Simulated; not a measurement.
**F on Fe(100): change of the work function**

How does F on the top site change the work function of Fe(100) as the layer fills?

Calculated with an electronic-structure code; plane-wave DFT, PBE, built-in PAW, in the first sound run; inputs show where later runs differ.

This is a report of a sequence of runs, with most program output left out.

## Step 1: The structure

The cell holds 5 atoms: 5 Fe. Cell: a = 2.870 Å, b = 2.870 Å, c = 23.740 Å, α = 90.0°, β = 90.0°, γ = 90.0°. Vacuum lies along c.

## Step 2: The clean slab

The bare slab comes first, as the zero from which every change is counted. The two lowest layers are held at bulk places and the upper ones relax. The dipole correction removes the false field that a one-sided slab makes across the periodic vacuum, so each face gets a flat vacuum level of its own.

input.yaml

```yaml
crystal:
  lattice:
    - [2.87, 0.0, 0.0]
    - [0.0, 2.87, 0.0]
    - [0.0, 0.0, 23.74]
  atoms:
    - { symbol: Fe, position: [0.0, 0.0, 0.3791069924], spin: 2.5 }
    - { symbol: Fe, position: [0.5, 0.5, 0.4395534962], spin: 2.5 }
    - { symbol: Fe, position: [0.0, 0.0, 0.5], spin: 2.5 }
    - { symbol: Fe, position: [0.5, 0.5, 0.5604465038], spin: 2.5 }
    - { symbol: Fe, position: [0.0, 0.0, 0.6208930076], spin: 2.5 }
magnetization:
  spin_polarized: true
kpoints:
  mp_grid: { grid: [10, 10, 1] }
hamiltonian:
  xc: pbe
scf:
  occupations: { method: fermi_dirac, width: 0.1 }
  convergence: { dr2_threshold: 1.0e-08 }
efield:
  axis: 3
  dipole_correction: true
  ramp_position: 0.97
  ramp_width: 0.06
relax:
  f_tol: 0.02
  max_steps: 60
  constraints: [{ sites: [0, 1] }]
output:
  write_potential: true
  write_density: true
  volumetric_format: npy
```

The run is started by

```sh
$ dft run input.yaml --threads 4 --pin off --max-ram 12288MiB --backend cpu --events-out ev --progress --plain --runs-dir out
```

Wall time 48 s (4 threads of Arm Neoverse V2, shared host); peak memory 0.73 GiB; 3.1 min of CPU time.

The steps of the relaxation:

| step | energy less that of the first step (eV) | largest force component (eV/Å) |
| --- | --- | --- |
| 1 | 0.0000 | 0.4526 |
| 2 | -0.0150 | 0.2499 |
| 3 | -0.0212 | 0.0175 |

The run keeps the 8 symmetry operations that it works with, so distortions that break them were not tested.

The atoms that moved most (Å):

| atom | dx | dy | dz | length |
| --- | --- | --- | --- | --- |
| Fe5 | 0.000 | 0.000 | -0.104 | 0.104 |
| Fe3 | 0.000 | 0.000 | -0.017 | 0.017 |
| Fe4 | 0.000 | 0.000 | -0.013 | 0.013 |

Final coordinates:

```xyz
5
Lattice="2.8700 0.0000 0.0000 0.0000 2.8700 0.0000 0.0000 0.0000 23.7400" Properties=species:S:1:pos:R:3
Fe    0.0000    0.0000    9.0000
Fe    1.4350    1.4350   10.4350
Fe    0.0000    0.0000   11.8529
Fe    1.4350    1.4350   13.2916
Fe    0.0000    0.0000   14.6355
```

Numbers from this step:

```yaml
energy_at_zero_smearing: -22399.8095 eV
total_moment: 13.22 μB
site_moments: 2.971, 2.378, 2.503, 2.306, 2.918 μB
work_function_upper_face: 3.856 eV
work_function_lower_face: 3.830 eV
dipole_along_the_normal: -0.001173 e·Å
step_between_the_vacuum_levels: 0.02578 eV
```

Running mean over 1.435 Å of the planar mean; the ramp of the sawtooth is left out. Electron's electrostatic potential energy less the Fermi level against z:

| z (Å) | electron's electrostatic potential energy less the Fermi level (eV) |
| --- | --- |
| 3.0 | 3.83 |
| 3.5 | 3.83 |
| 4.0 | 3.83 |
| 4.5 | 3.83 |
| 5.0 | 3.83 |
| 5.5 | 3.82 |
| 6.0 | 3.79 |
| 6.5 | 3.70 |
| 7.0 | 3.41 |
| 7.5 | 2.41 |
| 8.0 | -0.871 |
| 8.5 | -5.84 |
| 9.0 | -9.01 |
| 9.5 | -9.59 |
| 10.0 | -9.60 |
| 10.5 | -9.62 |
| 11.0 | -9.71 |
| 11.5 | -9.67 |
| 12.0 | -9.56 |
| 12.5 | -9.52 |
| 13.0 | -9.63 |
| 13.5 | -10.2 |
| 14.0 | -10.5 |
| 14.5 | -9.82 |
| 15.0 | -7.06 |
| 15.5 | -2.15 |
| 16.0 | 1.87 |
| 16.5 | 3.28 |
| 17.0 | 3.68 |
| 17.5 | 3.80 |
| 18.0 | 3.84 |
| 18.5 | 3.85 |
| 19.0 | 3.85 |
| 19.5 | 3.86 |
| 20.0 | 3.86 |
| 20.5 | 3.86 |

Site moment by atom:

| atom | site moment (μB) |
| --- | --- |
| Fe1 | 2.97 |
| Fe2 | 2.38 |
| Fe3 | 2.50 |
| Fe4 | 2.31 |
| Fe5 | 2.92 |

The relaxation took 3 steps and lowered the energy by 0.021 eV; the largest force on the free atoms ends at 0.017 eV/Å.

The work function of the upper face is 3.86 eV.

## Step 3: Adsorbate added, k-mesh 5×5×1, coverage 0.25 ML

System of this step: Fe20F (F/Fe(100)). The cell holds 21 atoms: 20 Fe and 1 F. Its edges and angles: a = 5.740 Å, b = 5.740 Å, c = 25.526 Å, α = 90.0°, β = 90.0°, γ = 90.0°. Vacuum lies along c.

The clean slab as it ended is repeated in the plane and the adsorbate is set on one face; the cell's size fixes the coverage, and the k-mesh shrinks with it to keep the sampling density about even. Adsorbate and upper layers relax, since the dipole depends on the height.

input.yaml

```yaml
crystal:
  lattice:
    - [5.74, 0.0, 0.0]
    - [0.0, 5.74, 0.0]
    - [0.0, 0.0, 25.5255247391]
  atoms:
    - { symbol: Fe, position: [0.0, 0.0, 0.3525882462], spin: 2.97 }
    - { symbol: Fe, position: [0.25, 0.25, 0.4088064832], spin: 2.38 }
    - { symbol: Fe, position: [0.0, 0.0, 0.4643528464], spin: 2.5 }
    - { symbol: Fe, position: [0.25, 0.25, 0.520717165], spin: 2.31 }
    - { symbol: Fe, position: [0.0, 0.0, 0.5733682221], spin: 2.92 }
    - { symbol: Fe, position: [0.0, 0.5, 0.3525882462], spin: 2.97 }
    - { symbol: Fe, position: [0.25, 0.75, 0.4088064832], spin: 2.38 }
    - { symbol: Fe, position: [0.0, 0.5, 0.4643528464], spin: 2.5 }
    - { symbol: Fe, position: [0.25, 0.75, 0.520717165], spin: 2.31 }
    - { symbol: Fe, position: [0.0, 0.5, 0.5733682221], spin: 2.92 }
    - { symbol: Fe, position: [0.5, 0.0, 0.3525882462], spin: 2.97 }
    - { symbol: Fe, position: [0.75, 0.25, 0.4088064832], spin: 2.38 }
    - { symbol: Fe, position: [0.5, 0.0, 0.4643528464], spin: 2.5 }
    - { symbol: Fe, position: [0.75, 0.25, 0.520717165], spin: 2.31 }
    - { symbol: Fe, position: [0.5, 0.0, 0.5733682221], spin: 2.92 }
    - { symbol: Fe, position: [0.5, 0.5, 0.3525882462], spin: 2.97 }
    - { symbol: Fe, position: [0.75, 0.75, 0.4088064832], spin: 2.38 }
    - { symbol: Fe, position: [0.5, 0.5, 0.4643528464], spin: 2.5 }
    - { symbol: Fe, position: [0.75, 0.75, 0.520717165], spin: 2.31 }
    - { symbol: Fe, position: [0.5, 0.5, 0.5733682221], spin: 2.92 }
    - { symbol: F, position: [0.0, 0.0, 0.6474117538] }
magnetization:
  spin_polarized: true
kpoints:
  mp_grid: { grid: [5, 5, 1] }
hamiltonian:
  xc: pbe
scf:
  occupations: { method: fermi_dirac, width: 0.1 }
  convergence: { dr2_threshold: 1.0e-08 }
efield:
  axis: 3
  dipole_correction: true
  ramp_position: 0.97
  ramp_width: 0.06
relax:
  f_tol: 0.02
  max_steps: 60
  constraints: [{ sites: [0, 1, 5, 6, 10, 11, 15, 16] }]
output:
  bader: true
  dos: { projected: true, e_range: [-8, 4] }
  write_potential: true
  write_density: true
  volumetric_format: npy
  elf: true
```

It took 12 min on 4 threads; peak memory 4.9 GiB.

Step by step:

| step | energy less that of the first step (eV) | largest force component (eV/Å) |
| --- | --- | --- |
| 1 | 0.0000 | 1.9245 |
| 2 | -0.0747 | 1.2594 |
| 3 | -0.1249 | 0.2350 |
| 4 | -0.1190 | 0.1487 |
| 5 | -0.1268 | 0.0021 |

Relaxation step 4 was tried and not accepted.

Forces are held to the 8 operations that the run works with; a distortion that breaks them can't arise in this run.

The atoms that moved most (Å):

| atom | dx | dy | dz | length |
| --- | --- | --- | --- | --- |
| Fe5 | 0.000 | 0.000 | 0.176 | 0.176 |
| F21 | 0.000 | 0.000 | 0.083 | 0.083 |
| Fe20 | 0.000 | 0.000 | -0.031 | 0.031 |
| Fe19 | 0.008 | 0.008 | -0.005 | 0.012 |
| Fe14 | 0.008 | -0.008 | -0.005 | 0.012 |
| Fe9 | -0.008 | 0.008 | -0.005 | 0.012 |
| Fe4 | -0.008 | -0.008 | -0.005 | 0.012 |
| Fe3 | 0.000 | 0.000 | 0.011 | 0.011 |

The relaxed structure:

```cif
data_structure
_symmetry_space_group_name_H-M 'P 1'
_symmetry_Int_Tables_number 1
_cell_length_a 5.7400
_cell_length_b 5.7400
_cell_length_c 25.5255
_cell_angle_alpha 90.000
_cell_angle_beta 90.000
_cell_angle_gamma 90.000
_cell_volume 841.00
loop_
_atom_site_label
_atom_site_type_symbol
_atom_site_fract_x
_atom_site_fract_y
_atom_site_fract_z
_atom_site_occupancy
Fe1 Fe 0.00000 0.00000 0.35259 1
Fe2 Fe 0.25000 0.25000 0.40881 1
Fe3 Fe 0.00000 0.00000 0.46478 1
Fe4 Fe 0.24867 0.24867 0.52051 1
Fe5 Fe 0.00000 0.00000 0.58027 1
Fe6 Fe 0.00000 0.50000 0.35259 1
Fe7 Fe 0.25000 0.75000 0.40881 1
Fe8 Fe 0.00000 0.50000 0.46451 1
Fe9 Fe 0.24867 0.75133 0.52051 1
Fe10 Fe 0.00000 0.50000 0.57338 1
Fe11 Fe 0.50000 0.00000 0.35259 1
Fe12 Fe 0.75000 0.25000 0.40881 1
Fe13 Fe 0.50000 0.00000 0.46451 1
Fe14 Fe 0.75133 0.24867 0.52051 1
Fe15 Fe 0.50000 0.00000 0.57338 1
Fe16 Fe 0.50000 0.50000 0.35259 1
Fe17 Fe 0.75000 0.75000 0.40881 1
Fe18 Fe 0.50000 0.50000 0.46448 1
Fe19 Fe 0.75133 0.75133 0.52051 1
Fe20 Fe 0.50000 0.50000 0.57214 1
F21 F 0.00000 0.00000 0.65066 1
```

Numbers from this step:

```yaml
energy_at_zero_smearing: -90408.3582 eV
total_moment: 53.16 μB
work_function_upper_face: 5.492 eV
work_function_lower_face: 3.862 eV
dipole_along_the_normal: -0.2968 e·Å
step_between_the_vacuum_levels: 1.630 eV
```

Running mean over 1.435 Å of the planar mean; the ramp of the sawtooth is left out. The electron's electrostatic potential energy less the Fermi level by z:

z (Å), electron's electrostatic potential energy less the Fermi level (eV) and a bar from the least value:
```
      3.0        3.9 ###########################
      3.5        3.9 ###########################
      4.0        3.9 ###########################
      4.5        3.9 ###########################
      5.0        3.9 ###########################
      5.5        3.8 ###########################
      6.0        3.8 ###########################
      6.5        3.7 ###########################
      7.0        3.4 ##########################
      7.5        2.4 ########################
      8.0       -0.9 ##################
      8.5       -5.9 ########
      9.0       -9.0 ##
      9.5       -9.6 #
     10.0       -9.6 #
     10.5       -9.6 #
     11.0       -9.6 #
     11.5       -9.6 #
     12.0       -9.6 #
     12.5       -9.6 #
     13.0       -9.6 #
     13.5       -9.9 
     14.0      -10.1 
     14.5       -9.6 #
     15.0       -7.3 #####
     15.5       -2.5 ###############
     16.0        1.4 ######################
     16.5        3.1 #########################
     17.0        4.0 ###########################
     17.5        4.9 #############################
     18.0        5.4 ##############################
     18.5        5.5 ##############################
     19.0        5.5 ##############################
     19.5        5.5 ##############################
     20.0        5.5 ##############################
     20.5        5.5 ##############################
     21.0        5.5 ##############################
     21.5        5.5 ##############################
     22.0        5.5 ##############################
     22.5        5.5 ##############################
```

The density of states has structure finer than the step of the table below, so its rows give means over 0.25 eV, whole bins alone (the curve runs from -8 to 1.98 eV). Peaks (eV: height): total -3.250: 54.5, -1.470: 64.6, -1.320: 82.6, -1.170: 91.1, -1.020: 80.9, 0.240: 58.3, 1.800: 66.3; up -3.610: 47.6, -3.250: 51.2, -1.350: 49.2, -1.260: 48.8, -1.170: 73.3, -1.020: 48.1, -0.960: 52.4; down -1.320: 48.2, -0.990: 39.0, 1.230: 34.2, 1.440: 51.7, 1.590: 33.1, 1.800: 51.5, 1.860: 51.4.

Table of density of states by energy, zero at the Fermi level; means over each step; values in states/eV a cell:

| energy (eV) | total | up | down |
| --- | --- | --- | --- |
| -7.75 | 0.668 | 0.600 | 0.0680 |
| -7.50 | 1.29 | 0.626 | 0.662 |
| -7.25 | 1.46 | 0.855 | 0.608 |
| -7.00 | 1.94 | 1.04 | 0.900 |
| -6.75 | 1.39 | 0.480 | 0.910 |
| -6.50 | 0.736 | 0.285 | 0.451 |
| -6.25 | 2.91 | 2.69 | 0.220 |
| -6.00 | 3.01 | 0.910 | 2.10 |
| -5.75 | 5.29 | 3.98 | 1.31 |
| -5.50 | 5.12 | 3.71 | 1.41 |
| -5.25 | 4.65 | 2.40 | 2.25 |
| -5.00 | 8.24 | 4.49 | 3.75 |
| -4.75 | 15.3 | 13.5 | 1.75 |
| -4.50 | 18.7 | 14.8 | 3.89 |
| -4.25 | 18.3 | 16.1 | 2.11 |
| -4.00 | 29.5 | 21.2 | 8.23 |
| -3.75 | 20.7 | 14.8 | 5.85 |
| -3.50 | 23.0 | 18.9 | 4.06 |
| -3.25 | 37.0 | 31.6 | 5.31 |
| -3.00 | 29.3 | 22.4 | 6.83 |
| -2.75 | 33.2 | 26.9 | 6.33 |
| -2.50 | 42.4 | 27.6 | 14.8 |
| -2.25 | 31.2 | 18.0 | 13.2 |
| -2.00 | 29.3 | 20.5 | 8.80 |
| -1.75 | 35.1 | 25.0 | 10.2 |
| -1.50 | 36.7 | 21.9 | 14.8 |
| -1.25 | 68.4 | 46.5 | 22.0 |
| -1.00 | 59.5 | 34.6 | 24.9 |
| -0.75 | 37.6 | 18.9 | 18.6 |
| -0.50 | 29.0 | 13.6 | 15.4 |
| -0.25 | 23.2 | 14.6 | 8.66 |
| 0.00 | 19.2 | 4.65 | 14.6 |
| 0.25 | 22.7 | 6.00 | 16.7 |
| 0.50 | 19.4 | 3.03 | 16.4 |
| 0.75 | 18.1 | 3.24 | 14.9 |
| 1.00 | 23.0 | 4.36 | 18.6 |
| 1.25 | 29.4 | 2.78 | 26.6 |
| 1.50 | 31.4 | 1.99 | 29.5 |
| 1.75 | 39.8 | 5.12 | 34.7 |

Projected DOS per atom over height of the atomic layer and energy from the Fermi level. Layers: Fe4 Fe4 Fe4 Fe4 Fe4 F from below.

Ten even steps from '0' (0.00 states/eV) to '9' (3.50 states/eV), each cell a mean:
```
355540
443440
312130
512140
322220
244530
488950
587850
533351
634361
733350
435440
332332
222239
112128
000004
000003
000000
000000
000000
000000
000000
```
Columns: height of the atomic layer (Å) from 9 to 16.6 (not evenly spaced); rows upwards: energy from the Fermi level (eV) from -7.96 to 1.95.

Projected DOS per atom, spin up over height of the atomic layer and energy from the Fermi level. Layers: Fe4 Fe4 Fe4 Fe4 Fe4 F from below.

Ten even steps from '0' (0.00 states/eV) to '9' (2.56 states/eV), each cell a mean:
```
000000
000000
000000
000000
012100
133410
287830
375630
633251
623261
833360
545450
431330
333331
122229
000001
000004
000001
000000
000000
000000
000000
```
Columns: height of the atomic layer (Å) from 9 to 16.6 (not evenly spaced); rows upwards: energy from the Fermi level (eV) from -7.96 to 1.95.

Projected DOS per atom, spin down over height of the atomic layer and energy from the Fermi level. Layers: Fe4 Fe4 Fe4 Fe4 Fe4 F from below.

Ten even steps from '0' (0.00 states/eV) to '9' (3.18 states/eV), each cell a mean:
```
356540
543440
311130
501040
310120
222220
333320
233320
111110
122210
011100
001000
001002
000009
000001
000003
000000
000000
000000
000000
000000
000000
```
Columns: height of the atomic layer (Å) from 9 to 16.6 (not evenly spaced); rows upwards: energy from the Fermi level (eV) from -7.96 to 1.95.

Site moment by atom:

| atom | site moment (μB) |
| --- | --- |
| Fe1 | 2.97 |
| Fe2 | 2.39 |
| Fe3 | 2.43 |
| Fe4 | 2.34 |
| Fe5 | 2.71 |
| Fe6 | 2.98 |
| Fe7 | 2.39 |
| Fe8 | 2.47 |
| Fe9 | 2.34 |
| Fe10 | 2.96 |
| Fe11 | 2.98 |
| Fe12 | 2.39 |
| Fe13 | 2.47 |
| Fe14 | 2.34 |
| Fe15 | 2.96 |
| Fe16 | 2.97 |
| Fe17 | 2.39 |
| Fe18 | 2.50 |
| Fe19 | 2.34 |
| Fe20 | 2.94 |
| F21 | 0.15 |

Spin density in the ca plane at fractional y = 0.000, with atoms of Fe and F within 0.2 Å of it.

Ten even steps from '0' (0.0 e/Å³) to '9' (6.1 e/Å³), each cell a mean:
```
00146200001441000014620000000000000000000000
00001000000000000000100000000000000000000000
00000000000000000000000000000000000000000000
00000000000000000000000000000000000000000000
00000000000000000000000000000000000000000000
00001000000010000001000000000000000000000000
00146200001441000026410000000000000000000000
00169300001672000039610000000000000000000000
00023100000220000013200000000000000000000000
00000000000000000000000000000000000000000000
00000000000000000000000000000000000000000000
00000000000000000000000000000000000000000000
00000000000000000000000000000000000000000000
00022100000220000002210000000000000000000000
00169300001672000017930000000000000000000000
```
Columns run along c (16.0 Å, from fractional 0.30 to 0.93 of the cell), rows up along a (5.7 Å). Atoms in or near the plane, at fractional coordinates: Fe at (0.35, 0.00), Fe at (0.46, 0.00), Fe at (0.58, 0.00), Fe at (0.35, 0.50), Fe at (0.46, 0.50), Fe at (0.57, 0.50), F at (0.65, 0.00).

ELF in the ca plane at fractional y = 0.000, with atoms of Fe and F within 0.2 Å of it. It is the smooth field of the valence electrons, not physical close to the nuclei.

Ten even steps from '0' (0.00) to '9' (0.84), each cell a mean:
```
12478523324885234247852788973100000000000000
11234224422332244323421589852000000000000000
22112344443222344432211245431000000000000000
22233444344334444444321011100000000000000000
22112344443222344432111000000000000000000000
11234224422342244234321100000000000000000000
12478523324885233258741100000000000000000000
12589622325995232269852100000000000000000000
11356423323663233246531100000000000000000000
11122234432222344322211000000000000000000000
22223444444333444443221000000000000000000000
22223444444333444443211123310000000000000000
11122234432222344322211478742000000000000000
11366423323663234235641799973100000000000000
12599622315996223149962777984100000000000000
```
Columns run along c (16.0 Å, from fractional 0.30 to 0.93 of the cell), rows up along a (5.7 Å). Atoms in or near the plane, at fractional coordinates: Fe at (0.35, 0.00), Fe at (0.46, 0.00), Fe at (0.58, 0.00), Fe at (0.35, 0.50), Fe at (0.46, 0.50), Fe at (0.57, 0.50), F at (0.65, 0.00).

Electrostatic potential energy in the ca plane at fractional y = 0.000, with atoms of Fe and F within 0.2 Å of it. With pseudopotentials it is smooth inside the atoms' cores, unlike the true potential.

Values in eV, 8 rows by 16 columns, each cell a mean:
```
 -5 -39  -6  -9 -38  -2 -11 -38 -11 -14   7   7   7   7   7   7
  4  -1   3   3  -1   3   2  -1   5   7   7   7   7   7   7   7
  2  -8   2   1  -7   2  -1  -7   4   7   7   7   7   7   7   7
 -8 -47  -9 -13 -46  -5 -24 -42   0   6   7   7   7   7   7   7
 -5 -39  -6  -9 -39  -2 -19 -34   1   6   7   7   7   7   7   7
  4  -1   3   3   0   3   2  -1   5   7   7   7   7   7   7   7
  2  -8   2   1  -8   2   0  -8   3   6   7   7   7   7   7   7
 -8 -47  -9 -13 -46  -4 -16 -46 -19 -23   7   7   7   7   7   7
```
Columns run along c (16.0 Å, from fractional 0.30 to 0.93 of the cell; values clipped at the 3rd and 97th percentile), rows up along a (5.7 Å). Atoms in or near the plane, at fractional coordinates: Fe at (0.35, 0.00), Fe at (0.46, 0.00), Fe at (0.58, 0.00), Fe at (0.35, 0.50), Fe at (0.46, 0.50), Fe at (0.57, 0.50), F at (0.65, 0.00).

The relaxation took 5 steps and lowered the energy by 0.13 eV; the largest force on the free atoms ends at 0.0021 eV/Å.

By hand: a sheet of dipoles makes a step −p/(ε₀A) in the electron's potential. With e/ε₀ = 180.95 V·Å, p = -0.2968 e·Å and A = 32.95 Å², that is −180.95 × (-0.2968) / 32.95 = +1.630 eV, and the two vacuum levels of the run differ by +1.630 eV.

The covered face has 5.49 eV, +1.64 eV against the clean one; the bare back face has moved by +0.03 eV, a measure of how thin the slab is.

(Part 1 of 3 ends here.)

[Logs are printed without paths, hosts, clocks, repeated set-up lines and the standing remarks that a program may print on its own settings, such as how far it seeks lower states.]

[Hosts, paths, dates, database ids (printed as entryN), source tags and the programs' standing remarks are cut or masked in the printed files.]

[Maps of the electrostatic potential energy from the program leave out the sawtooth potential of an applied field or a dipole correction, so their vacuum need not be flat; planar profiles and work functions include it.]
